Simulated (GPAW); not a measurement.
# Calculated records

```cif
data_hfte2
_symmetry_space_group_name_H-M 'P 1'
_symmetry_Int_Tables_number 1
_cell_length_a 3.8101
_cell_length_b 3.8101
_cell_length_c 15.1000
_cell_angle_alpha 90.000
_cell_angle_beta 90.000
_cell_angle_gamma 120.000
_cell_volume 189.84
loop_
_atom_site_label
_atom_site_type_symbol
_atom_site_fract_x
_atom_site_fract_y
_atom_site_fract_z
_atom_site_occupancy
Hf1 Hf 0.33333 0.66667 0.50000 1
Te2 Te 0.66667 0.33333 0.62074 1
Te3 Te 0.66667 0.33333 0.37926 1
_calc_subject 'Quasiparticle gap of HfTe2 (2H monolayer) in GPAW'
_calc_method 'DFT, LDA, plane waves, PAW (and 1 further level or step)'
_calc_program 'GPAW 26.7.0'
_calc_settings_of_one_run 'cutoff 550 eV, GPAW PAW setups 1.2.1 data release, 6×6×1 k-mesh'
_calc_cost '5 runs, 7.4 min in all on 4 MPI ranks of Arm Neoverse V1, shared host (the runs of this entry)'
_calc_notes 'Values taken over the cell’s volume include its vacuum. The start is a generated structure, not a measured one. Limits: no spin-orbit coupling. Bands and cutoff are finite, so the gap is not at the basis limit. The miss can reach some tenths of an eV and take either sign; the mesh is an error of its own. With atoms this heavy and so narrow a gap, spin-orbit coupling can invert the bands. These scalar-relativistic gaps are then model values, not to be set against experiment, and a spin-orbit change taken from DFT can’t simply be added.'
_calc_lda_gap '0.15 eV, indirect'
_calc_g0w0_gap_on_the_mesh '0.49 eV'
_calc_gw_settings '9×9×1 mesh, 143 bands, screening to 48 eV, full frequency, Hilbert transform'
_calc_known_limits 'not at the basis limit; model gap, bands may invert with spin-orbit coupling; no spin-orbit coupling'
```

[Paths, hosts, dates, memory and timing lines, banners, echoed tables and standing remarks are left out of the program output.]

[Logs are printed without paths, hosts, clocks, repeated set-up lines and the standing remarks that a program may print on its own settings, such as how far it seeks lower states.]

[Runs of the session that timed out or met a known fault of the program may be left out.]

[Hosts, paths, dates, database ids (printed as entryN), source tags and the programs' standing remarks are cut or masked in the printed files.]
